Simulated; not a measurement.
Records of electronic-structure calculations.

2H-WSe2 monolayer in a perpendicular field. The cell holds 3 atoms: 2 Se and 1 W. Its edges and angles: a = 3.285 Å, b = 3.285 Å, c = 21.370 Å, α = 90.0°, β = 90.0°, γ = 120.0°. Vacuum lies along c. The calculation used plane-wave DFT, PBE-D3(BJ), built-in PAW (and 1 further level or step), with cutoff 420 eV, 18×18×1 k-mesh, smearing width 0.02585 eV, 1 layers, stack 2H-WSe2 monolayer in one of its runs. The gap without field is 1.65 eV. The ionisation energy, upper face is 5.06 eV and the electron affinity, upper face is 3.40 eV. The equivalent conductor thickness, atoms held is 5.60 Å. It took 4 runs, 1.7 min in all on 2 threads of Arm Neoverse V1, shared host (the runs of this entry). The induced dipole equals that of a perfect conductor 5.60 Å thick, while the outer atoms lie 3.37 Å apart; an out-of-plane ε follows only once a thickness t is chosen, by 1 − 1/ε = 5.60 Å / t. The gap stays within 0.01 eV of 1.65 eV over the fields run, up to 0.1 V/Å in size. The program's warnings: xc potential rough in thin density. Semilocal functionals give gaps that are too small, and excitons are not included. Spin-orbit coupling is left out, which matters for the bands of elements this heavy.

Honeycomb CdO monolayer in a perpendicular field. The cell holds 2 atoms: 1 O and 1 Cd. Its edges and angles: a = 3.658 Å, b = 3.658 Å, c = 18.000 Å, α = 90.0°, β = 90.0°, γ = 120.0°. Vacuum lies along c. The calculation used plane-wave DFT, PBE-D3(BJ), built-in PAW (and 1 further level or step), with cutoff 420 eV, 18×18×1 k-mesh, smearing width 0.02585 eV, 1 layers, stack honeycomb CdO monolayer in one of its runs. The gap without field is 0.805 eV. The ionisation energy, upper face is 5.02 eV, the electron affinity, upper face is 4.22 eV and the equivalent conductor thickness, atoms held is 2.38 Å. It took 4 runs, 52 s in all on 2 threads of Arm Neoverse V1, shared host (the runs of this entry). The induced dipole equals that of a perfect conductor 2.38 Å thick, for a flat layer of atoms; an out-of-plane ε follows only once a thickness t is chosen, by 1 − 1/ε = 2.38 Å / t. The gap stays within 0.01 eV of 0.81 eV over the fields run, up to 0.1 V/Å in size. The program's warnings: xc potential rough in thin density. Semilocal functionals give gaps that are too small, and excitons are not included. Spin-orbit coupling is left out, which matters for the bands of elements this heavy.

[Hosts, paths, dates, database ids (printed as entryN), source tags and the programs' standing remarks are cut or masked in the printed files.]

[Maps of the electrostatic potential energy from the program leave out the sawtooth potential of an applied field or a dipole correction, so their vacuum need not be flat; planar profiles and work functions include it.]
